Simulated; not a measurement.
# 2H-WTe2 monolayer in a perpendicular field

Aim: how the 2H-WTe2 monolayer screens a field along its normal, and what the field does to its bands. A positive field points along +c.

Main program and level: unnamed code; plane-wave DFT, PBE-D3(BJ), built-in PAW (set soft_1); PAW set soft_1.

## Step 1: The structure

The cell holds 3 atoms: 2 Te and 1 W. Its edges and angles: a = 3.550 Å, b = 3.550 Å, c = 38.984 Å, α = 90.0°, β = 90.0°, γ = 120.0°. Vacuum lies along c.

Coordinates:

```cif
data_structure
_symmetry_space_group_name_H-M 'P 1'
_symmetry_Int_Tables_number 1
_cell_length_a 3.5500
_cell_length_b 3.5500
_cell_length_c 38.9836
_cell_angle_alpha 90.000
_cell_angle_beta 90.000
_cell_angle_gamma 120.000
_cell_volume 425.47
loop_
_atom_site_label
_atom_site_type_symbol
_atom_site_fract_x
_atom_site_fract_y
_atom_site_fract_z
_atom_site_occupancy
Te1 Te 0.33333 0.66667 0.44891 1
W2 W 0.00000 0.00000 0.50000 1
Te3 Te 0.33333 0.66667 0.55109 1
```

## Step 2: Relaxing the slab

The starting cell is a guess, so the in-plane lattice and the atoms are relaxed first, with the slab cut off from its images along the normal.

Contents of input.yaml:

```yaml
crystal:
  lattice:
    - [3.55, 0.0, 0.0]
    - [-1.775, 3.0743901834, 0.0]
    - [0.0, 0.0, 38.9836318417]
  atoms:
    - { symbol: Te, position: [0.3333333333, 0.6666666667, 0.4489063531] }
    - { symbol: W, position: [0.0, 0.0, 0.5] }
    - { symbol: Te, position: [0.3333333333, 0.6666666667, 0.5510936469] }
  periodic: [true, true, false]
kpoints:
  mp_grid: { grid: [12, 12, 1] }
hamiltonian:
  xc: pbe
  dispersion: d3bj
  pseudopotentials: { kind: paw, paw: { folder: soft_1 } }
scf:
  occupations: { method: fermi_dirac, width: 0.05 }
  convergence: { dr2_threshold: 1.0e-09 }
relax:
  f_tol: 0.004
  max_steps: 90
  cell: {}
output:
  write_potential: true
  write_density: true
  volumetric_format: npy
```

The run is started by

```bash
> dft run input.yaml --threads 2 --pin off --max-ram 3072MiB --backend cpu --events-out ev --progress --plain --runs-dir out
```

Numbers of over 12 decimals in the logs are rounded to 6 here.

The log of the run:

```text
Warning: relax.cell: scf.convergence.dr2_threshold = 1e-9 eV is looser than the 1.53419757502e-10 eV advised for a relaxation that steers and ends on the stress (1e-10 eV for each atom of the cell: 3, times the square of relax.cell.stress_2d_tol = 0.05 N/m over 14.0 Å (the atoms' height at the walk's start and 5 Å past either face), 3.576e-2 GPa, over a crystal's default 0.05). What an SCF threshold leaves in a stress goes as its square root, and in the free energy as the threshold itself, and one threshold admits the most on a small cell: [figures from the program's tests cut] Set scf.convergence.dr2_threshold to 1.53419757502e-10 eV or tighter. [rest of the remark cut]
Engine: dft, x86_64-unknown-linux-gnu
Pseudopotentials: kind: paw
Pseudopotential: Te, paw, valence charge 16, recommended cutoff 420 eV (normal), soft_1/Te.paw
Pseudopotential: W, paw, valence charge 14, recommended cutoff 420 eV (normal), soft_1/W.paw
Functional definition: PBE
  parameter kappa = 0.804
  parameter beta = 0.066725
  exchange = pbe_x(kappa = kappa, mu = beta*pi^2/3)
  correlation = pbe_c(beta = beta)
Crystal: 3 atoms, lattice volume = 425.471 Å³
Basis set: ecut = 420 eV, 8213 PW (Γ), exchange–correlation on 48×48×540 points (8 copies of the dense FFT grid, shifted against one another)
Bands: 28, of which v1, the nominal top of the filled ones, is band 23 counted from 1 (22 counted from 0)
Symmetry: 12 space group operations
Space group: P-6m2 (ITA 187), of the structure as read, at distance tolerance 7.5e-5 Å
k-points: 19 of 144 (time reversal used)
Non-local potential: Te, projectors of the file, l = 0: 2, l = 1: 2, l = 2: 2, l = 3: 1
Non-local potential: W, projectors of the file, l = 0: 3, l = 1: 2, l = 2: 2, l = 3: 1
PAW form: soft (Blöchl's): semilocal exchange-correlation on the pseudo side does not see the compensation charge
PAW one-centre angular grid: Te, 590 points (default); XC on 64 Gauss nodes
PAW one-centre angular grid: W, 590 points (default); XC on 64 Gauss nodes
Initial density: superposition of atomic densities (neutral atoms: chi_scale 0, normalization atom)
Initial wavefunctions: pseudopotential atomic-orbital guess
Functional: x = pbe(κ = 0.804, μ = 0.219515), c = pbe(β = 0.066725)
SCF iter   1: F=—  HF=-24347.317999 eV  |F-HF|=—  |Δ(HF+E_count)|=         —  Δρ=1.13e-2  dr2=2.13e0  ethr=3.10e-3  ⟨swp⟩=18.2  Hψ=4187  notcnv=0
preconditioner: auto → Resta (q_TF=auto, 1.883 Å⁻¹)  ε∞=2.2  [insulator: Δε(μ)=1.121 eV  Ē_g=7.059 eV  σ=0.050 eV  W_gap=1.00  n_scr=22 (ndim 8)  ℏωp=7.6 eV  f_vac=0.783  D(μ)=0.00/eV (n_scr^D=0)  ε∞_Penn≈2.2  vacuum switching on, ρ_ref=3.6e-3 e/Å³]
SCF iter   2: F=—  HF=-24347.235339 eV  |F-HF|=—  |Δ(HF+E_count)|=   8.27e-2  Δρ=1.30e-2  dr2=2.56e0  ethr=3.10e-3  ⟨swp⟩=4.4  Hψ=1227  notcnv=0  defer=3
SCF iter   3: F=—  HF=-24346.990987 eV  |F-HF|=—  |Δ(HF+E_count)|=   2.44e-1  Δρ=5.09e-3  dr2=4.00e-1  ethr=3.10e-3  ⟨swp⟩=3.8  Hψ=953  notcnv=0  defer=3
SCF iter   4: F=—  HF=-24346.946823 eV  |F-HF|=—  |Δ(HF+E_count)|=   4.42e-2  Δρ=2.01e-3  dr2=2.66e-2  ethr=8.69e-4  ⟨swp⟩=2.8  Hψ=888  notcnv=0  defer=2
SCF iter   5: F=—  HF=-24346.945323 eV  |F-HF|=—  |Δ(HF+E_count)|=   1.50e-3  Δρ=5.46e-4  dr2=6.30e-4  ethr=5.79e-5  ⟨swp⟩=3.2  Hψ=1144  notcnv=0  defer=2
SCF iter   6: F=—  HF=-24346.945514 eV  |F-HF|=—  |Δ(HF+E_count)|=   1.91e-4  Δρ=2.06e-4  dr2=3.10e-4  ethr=1.37e-6  ⟨swp⟩=3.7  Hψ=1222  notcnv=0  defer=2
SCF iter   7: F=—  HF=-24346.945414 eV  |F-HF|=—  |Δ(HF+E_count)|=   9.99e-5  Δρ=4.15e-5  dr2=1.57e-5  ethr=6.74e-7  ⟨swp⟩=3.8  Hψ=1148  notcnv=0  defer=2
SCF iter   8: F=—  HF=-24346.945404 eV  |F-HF|=—  |Δ(HF+E_count)|=   1.03e-5  Δρ=9.39e-6  dr2=5.03e-7  ethr=3.42e-8  ⟨swp⟩=3.2  Hψ=1097  notcnv=0  defer=2
SCF iter   9: F=—  HF=-24346.945424 eV  |F-HF|=—  |Δ(HF+E_count)|=   2.08e-5  Δρ=1.32e-6  dr2=1.39e-8  ethr=1.09e-9  ⟨swp⟩=4.5  Hψ=1280  notcnv=0  defer=2
SCF iter  10: F=-24346.945424 eV  HF=-24346.945424 eV  |F-HF|=1.13e-10  |Δ(HF+E_count)|=   1.52e-9  Δρ=2.39e-7  dr2=5.82e-10  ethr=2.17e-12  ⟨swp⟩=11.8  Hψ=4988  notcnv=0
SCF 1 converged in 10 iterations: F = -24346.945424 eV  dr2 = 5.82e-10
  greatest PAW one-centre occupation: 0.999 electrons in one spin orbital (limit 2), on the W atom at site 1 (counted from 0), in its partial waves of l = 0
relax step   1: F+E_penalty+E_count = -24346.94542430 eV  Δ(F+E_penalty+E_count) = +0.000e0 eV  max|allowed force component| = 2.089e0 eV/Å  Δτ_max = 0.0000 Å  P = -5.395 N/m  Ω = 425.471 Å³  fix = [c, alpha, beta]  reactions: c -0.000 N/m  (10 SCF iters, accepted)
Crystal: 3 atoms, lattice volume = 420.959 Å³
Basis set: ecut = 420 eV, 8129 PW (Γ), exchange–correlation on 48×48×540 points (8 copies of the dense FFT grid, shifted against one another)
Initial density: handed on by an earlier stage of this run
Initial wavefunctions: those handed on with the density
iter 1 solved again at ethr=7.47e-4 eV; its pass at ethr=3.10e-3 eV (dr2=3.44e-1 eV) is discarded
SCF iter   1: F=—  HF=-24347.417337 eV  |F-HF|=—  |Δ(HF+E_count)|=         —  Δρ=6.51e-3  dr2=3.49e-1  ethr=7.47e-4  ⟨swp⟩=2.0  Hψ=4187  notcnv=0
preconditioner: auto → Resta (q_TF=auto, 1.886 Å⁻¹)  ε∞=2.0  [insulator: Δε(μ)=0.999 eV  Ē_g=7.529 eV  σ=0.050 eV  W_gap=1.00  n_scr=22 (ndim 8)  ℏωp=7.7 eV  f_vac=0.799  D(μ)=0.00/eV (n_scr^D=0)  ε∞_Penn≈2.0  vacuum switching on, ρ_ref=4.1e-3 e/Å³]
SCF iter   2: F=—  HF=-24347.432106 eV  |F-HF|=—  |Δ(HF+E_count)|=   1.48e-2  Δρ=5.51e-3  dr2=5.24e-1  ethr=7.47e-4  ⟨swp⟩=4.2  Hψ=1001  notcnv=0
SCF iter   3: F=—  HF=-24347.368383 eV  |F-HF|=—  |Δ(HF+E_count)|=   6.37e-2  Δρ=2.21e-3  dr2=1.72e-2  ethr=7.47e-4  ⟨swp⟩=3.9  Hψ=1081  notcnv=0  defer=3
SCF iter   4: F=—  HF=-24347.364546 eV  |F-HF|=—  |Δ(HF+E_count)|=   3.84e-3  Δρ=4.32e-4  dr2=4.84e-4  ethr=3.74e-5  ⟨swp⟩=3.3  Hψ=938  notcnv=0  defer=3
SCF iter   5: F=—  HF=-24347.364517 eV  |F-HF|=—  |Δ(HF+E_count)|=   2.98e-5  Δρ=1.07e-4  dr2=7.46e-5  ethr=1.05e-6  ⟨swp⟩=3.7  Hψ=1156  notcnv=0  defer=3
SCF iter   6: F=—  HF=-24347.364521 eV  |F-HF|=—  |Δ(HF+E_count)|=   4.85e-6  Δρ=2.10e-5  dr2=1.67e-6  ethr=1.62e-7  ⟨swp⟩=2.5  Hψ=701  notcnv=0  defer=3
SCF iter   7: F=—  HF=-24347.364538 eV  |F-HF|=—  |Δ(HF+E_count)|=   1.69e-5  Δρ=4.34e-6  dr2=9.48e-8  ethr=3.64e-9  ⟨swp⟩=3.1  Hψ=1137  notcnv=0  defer=3
SCF iter   8: F=—  HF=-24347.364538 eV  |F-HF|=—  |Δ(HF+E_count)|=   1.60e-8  Δρ=9.22e-7  dr2=5.23e-9  ethr=2.06e-10  ⟨swp⟩=3.3  Hψ=1252  notcnv=0  defer=3
SCF iter   9: F=—  HF=-24347.364538 eV  |F-HF|=—  |Δ(HF+E_count)|=  6.11e-10  Δρ=4.74e-7  dr2=1.44e-9  ethr=2.17e-12  ⟨swp⟩=13.6  Hψ=4266  notcnv=0
SCF iter  10: F=-24347.364538 eV  HF=-24347.364538 eV  |F-HF|=7.28e-12  |Δ(HF+E_count)|=  2.87e-10  Δρ=6.57e-8  dr2=1.68e-11  ethr=2.17e-12  ⟨swp⟩=10.6  Hψ=3438  notcnv=0
SCF 2 converged in 10 iterations: F = -24347.364538 eV  dr2 = 1.68e-11
relax step   2: F+E_penalty+E_count = -24347.36453832 eV  Δ(F+E_penalty+E_count) = -4.191e-1 eV  max|allowed force component| = 2.927e-1 eV/Å  Δτ_max = 0.1959 Å  P = -0.037 N/m  Ω = 420.959 Å³  energy of the carried Pulay correction = +1.835e-4 eV  fix = [c, alpha, beta]  reactions: c -0.000 N/m  (10 SCF iters, accepted)
Crystal: 3 atoms, lattice volume = 416.210 Å³
Basis set: ecut = 420 eV, 8081 PW (Γ), exchange–correlation on 48×48×540 points (8 copies of the dense FFT grid, shifted against one another)
iter 1 solved again at ethr=7.61e-6 eV; its pass at ethr=3.10e-3 eV (dr2=3.50e-3 eV) is discarded
SCF iter   1: F=—  HF=-24347.373380 eV  |F-HF|=—  |Δ(HF+E_count)|=         —  Δρ=8.87e-4  dr2=3.23e-3  ethr=7.61e-6  ⟨swp⟩=3.5  Hψ=4080  notcnv=0
preconditioner: auto → Resta (q_TF=auto, 1.890 Å⁻¹)  ε∞=2.0  [insulator: Δε(μ)=1.213 eV  Ē_g=7.572 eV  σ=0.050 eV  W_gap=1.00  n_scr=22 (ndim 8)  ℏωp=7.7 eV  f_vac=0.794  D(μ)=0.00/eV (n_scr^D=0)  ε∞_Penn≈2.0  vacuum switching on, ρ_ref=4.2e-3 e/Å³]
SCF iter   2: F=—  HF=-24347.372812 eV  |F-HF|=—  |Δ(HF+E_count)|=   5.68e-4  Δρ=4.29e-4  dr2=1.38e-3  ethr=7.03e-6  ⟨swp⟩=3.1  Hψ=827  notcnv=0
SCF iter   3: F=—  HF=-24347.372841 eV  |F-HF|=—  |Δ(HF+E_count)|=   2.89e-5  Δρ=3.94e-4  dr2=1.72e-3  ethr=3.00e-6  ⟨swp⟩=3.1  Hψ=900  notcnv=0
SCF iter   4: F=—  HF=-24347.372648 eV  |F-HF|=—  |Δ(HF+E_count)|=   1.93e-4  Δρ=1.07e-4  dr2=2.54e-5  ethr=3.00e-6  ⟨swp⟩=2.8  Hψ=760  notcnv=0
SCF iter   5: F=—  HF=-24347.372654 eV  |F-HF|=—  |Δ(HF+E_count)|=   5.60e-6  Δρ=1.90e-5  dr2=2.40e-6  ethr=5.52e-8  ⟨swp⟩=4.0  Hψ=1208  notcnv=0
SCF iter   6: F=—  HF=-24347.372670 eV  |F-HF|=—  |Δ(HF+E_count)|=   1.62e-5  Δρ=4.43e-6  dr2=1.69e-7  ethr=5.22e-9  ⟨swp⟩=2.8  Hψ=963  notcnv=0
SCF iter   7: F=—  HF=-24347.372670 eV  |F-HF|=—  |Δ(HF+E_count)|=   5.17e-9  Δρ=1.13e-6  dr2=1.40e-8  ethr=3.67e-10  ⟨swp⟩=3.8  Hψ=1143  notcnv=0
SCF iter   8: F=-24347.372670 eV  HF=-24347.372670 eV  |F-HF|=1.24e-10  |Δ(HF+E_count)|=  6.91e-10  Δρ=1.76e-7  dr2=1.39e-10  ethr=2.17e-12  ⟨swp⟩=12.4  Hψ=4845  notcnv=0
SCF 3 converged in 8 iterations: F = -24347.372670 eV  dr2 = 1.39e-10
relax step   3: F+E_penalty+E_count = -24347.37266977 eV  Δ(F+E_penalty+E_count) = -8.131e-3 eV  max|allowed force component| = 7.374e-2 eV/Å  Δτ_max = 0.0326 Å  P = -0.196 N/m  Ω = 416.210 Å³  energy of the carried Pulay correction = +3.802e-4 eV  fix = [c, alpha, beta]  reactions: c -0.000 N/m  (8 SCF iters, accepted)
[...]
relax step   4: F+E_penalty+E_count = -24347.37306696 eV  Δ(F+E_penalty+E_count) = -3.972e-4 eV  max|allowed force component| = 2.324e-3 eV/Å  Δτ_max = 0.0044 Å  P = -0.007 N/m  Ω = 415.923 Å³  energy of the carried Pulay correction = +3.922e-4 eV  fix = [c, alpha, beta]  reactions: c -0.000 N/m  (7 SCF iters, accepted)
Initial wavefunctions: pseudopotential atomic-orbital guess (no wavefunctions were taken with the density)
iter 1 solved again at ethr=8.88e-8 eV; its pass at ethr=3.10e-3 eV (dr2=4.08e-5 eV) is discarded
SCF iter   1: F=—  HF=-24347.372608 eV  |F-HF|=—  |Δ(HF+E_count)|=         —  Δρ=1.43e-5  dr2=1.83e-7  ethr=8.88e-8  ⟨swp⟩=7.4  Hψ=6695  notcnv=0
preconditioner: auto → Resta (q_TF=auto, 1.890 Å⁻¹)  ε∞=2.0  [insulator: Δε(μ)=1.198 eV  Ē_g=7.579 eV  σ=0.050 eV  W_gap=1.00  n_scr=22 (ndim 8)  ℏωp=7.7 eV  f_vac=0.795  D(μ)=0.00/eV (n_scr^D=0)  ε∞_Penn≈2.0  vacuum switching on, ρ_ref=4.2e-3 e/Å³]
SCF iter   2: F=—  HF=-24347.372633 eV  |F-HF|=—  |Δ(HF+E_count)|=   2.46e-5  Δρ=6.62e-6  dr2=3.45e-8  ethr=3.98e-10  ⟨swp⟩=4.5  Hψ=1520  notcnv=0
SCF iter   3: F=—  HF=-24347.372633 eV  |F-HF|=—  |Δ(HF+E_count)|=   4.63e-8  Δρ=2.51e-6  dr2=6.55e-8  ethr=7.51e-11  ⟨swp⟩=3.7  Hψ=1183  notcnv=0
SCF iter   4: F=—  HF=-24347.372633 eV  |F-HF|=—  |Δ(HF+E_count)|=   5.62e-9  Δρ=1.18e-6  dr2=4.14e-9  ethr=7.51e-11  ⟨swp⟩=3.1  Hψ=801  notcnv=0
SCF iter   5: F=-24347.372633 eV  HF=-24347.372633 eV  |F-HF|=2.00e-10  |Δ(HF+E_count)|=   1.22e-9  Δρ=2.99e-7  dr2=8.93e-11  ethr=2.17e-12  ⟨swp⟩=16.1  Hψ=5176  notcnv=0
SCF 5 converged in 5 iterations: F = -24347.372633 eV  dr2 = 8.93e-11
relax step   5: F+E_penalty+E_count = -24347.37263269 eV  Δ(F+E_penalty+E_count) = +4.343e-4 eV  max|allowed force component| = 2.174e-3 eV/Å  Δτ_max = 0.0000 Å  P = -0.005 N/m  Ω = 415.923 Å³  fix = [c, alpha, beta]  reactions: c -0.000 N/m  stress off target by 5.28e-3 N/m on what of the cell is left free  SCF on the basis re-selected at this cell (its energy is not comparable with the rows above)  (5 SCF iters)
basis re-selected at this cell: Δ(F+E_penalty+E_count) = +4.343e-4 eV, ΔP = +0.002 N/m vs the last step (what re-selecting the basis moved, of the pressure what is left beyond the Pulay correction that the steps carried, after the strain that the cell walked since its last selection, with what the two solves' SCF thresholds leave and, on support functions, any second-order correction that the steps lacked; it is no m [...]
SCF converged after 5 iterations
Free energy (F): -24347.372633 eV
Harris-Foulkes:  -24347.372633 eV  (|F-HF|=2.00e-10)
Internal energy: -24347.372632 eV  (E = F + TS)
E sigma→0 (E₀):  -24347.372633 eV
Entropy (-TS):   -0.000000 eV (-0.000 meV/atom)
Fermi energy:    -4.052207 eV
--- Per-component energies (eV) ---
  E_band       = -1404.736258
  E_kinetic    = 767.829326
  E_local      = -145397.012058  (includes V_loc(G=0)·N_el)
  E_nonlocal   = 108.293963
  E_hartree    = 72254.241594
  E_xc         = -512.195851
  E_vxc        = -434.811959  (∫ρ·V_xc dr)
  E_paw        = -17922.306453  (= ΣΔE_a)
  E_vpaw       = -957.519740  (= ΣTr[D̂ρ^β])
  E_aug_tail   = 0.000321  (compensation charges beyond the density's cutoff)
  E_ewald      = 66354.942086
  E_disp       = -1.165561  (pairwise vdW)
  E_smearing   = -0.000000  (= −TS)
  E_closure    = -0.000000  (closes the sum)
  Σ components = -24347.372633   (vs F -24347.372633, Δ=0.00e0)
--- Forces (eV/Å), atoms counted from 1 ---
  atom   1  Te    -0.00000000    -0.00000000     0.00217374
  atom   2  W      0.00000000     0.00000000     0.00000000
  atom   3  Te     0.00000000    -0.00000000    -0.00217374
  max |Σ_I F_I| component: 1.67e-16 eV/Å
--- 2D stress c σ (N/m, compression-positive) ---
       -0.005282       0.000000       0.000000
        0.000000      -0.005282       0.000000
        0.000000       0.000000      -0.000000
  P = ½ c Tr σ = -0.0053 N/m
--- Band table (eV; the first three rows and the last of 19) ---
  k-point 0: bands = [... 19 lower, -6.4007, -5.4802, -5.4802, -5.2770, -1.4580, -1.4580, -1.1929, -1.1929, ... 1 higher]
  k-point 1: bands = [... 19 lower, -6.3140, -5.6305, -5.4970, -5.2776, -1.8294, -1.8148, -1.4026, -1.3422, ... 1 higher]
  k-point 2: bands = [... 19 lower, -6.0712, -5.9920, -5.7110, -5.3485, -2.6576, -2.2658, -1.8716, -1.0921, ... 1 higher]
  k-point 18: bands = [... 19 lower, -7.9331, -7.8496, -6.6059, -4.6419, -3.4442, -2.6350, -1.7185, -0.4608, ... 1 higher]
  the weakly bound empty levels are not read free of the cell's end (no_gap_told)
--- Relaxed structure (4 steps of the walk, 4 accepted, 1 SCFs on fresh bases) ---
  F+E_penalty+E_count = -24347.37263269 eV   max|allowed force component| = 2.174e-3 eV/Å   (the final SCF, on the basis selected at the relaxed cell)
  cell:  # Å, volume = 415.9229 Å³
    - [3.509942, 0.0, 0]
    - [-1.754971, 3.039699, 0]
    - [0, 0, 38.9836318417]
  atoms:
    - { symbol: Te, position: [0.333333, 0.666667, 0.453209] }
    - { symbol: W, position: [0, -2.8783559898885975e-17, 0.5] }
    - { symbol: Te, position: [0.333333, 0.666667, 0.546791] }
```

Run time: 30 s. Hardware: 2 threads of AMD EPYC 9R14 (Zen 4), shared host; peak memory 0.72 GiB; 57 s of CPU time.

The steps of the relaxation:

```
step  energy less that of the first step (eV)  largest force component (eV/Å)  volume (Å³)
   1                                   0.0000                          2.0888       425.47
   2                                  -0.4191                          0.2927       420.96
   3                                  -0.4272                          0.0737       416.21
   4                                  -0.4276                          0.0023       415.92
  5*                                  -0.4272                          0.0022       415.92
```

Relaxation steps marked * repeat the geometry before them on a plane-wave basis chosen anew for their cell, so energy and pressure can jump there.

The run keeps the 12 symmetry operations that it works with, so distortions that break them were not tested.

```
cell as run  before  after  change
      a (Å)   3.550  3.510  -1.1 %
      b (Å)   3.550  3.510  -1.1 %
```

The atoms that moved most (Å, along periodic axes as changes of fractional coordinates times the final cell, across vacuum about the mean position):

```
atom     dx     dy      dz  length
 Te3  0.000  0.000  -0.168   0.168
 Te1  0.000  0.000   0.168   0.168
```

Final coordinates:

```xyz
3
Lattice="3.5099 0.0000 0.0000 -1.7550 3.0397 0.0000 0.0000 0.0000 38.9836" Properties=species:S:1:pos:R:3
Te    0.0000    2.0265   17.6677
W     0.0000    0.0000   19.4918
Te    0.0000    2.0265   21.3159
```

The lattice constant a goes from 3.550 to 3.510 Å.

(Continued in part 2 of 2.)

[Logs are printed without paths, hosts, clocks, repeated set-up lines and the standing remarks that a program may print on its own settings, such as how far it seeks lower states.]

[Hosts, paths, dates, database ids (printed as entryN), source tags and the programs' standing remarks are cut or masked in the printed files.]

[Maps of the electrostatic potential energy from the program leave out the sawtooth potential of an applied field or a dipole correction, so their vacuum need not be flat; planar profiles and work functions include it.]
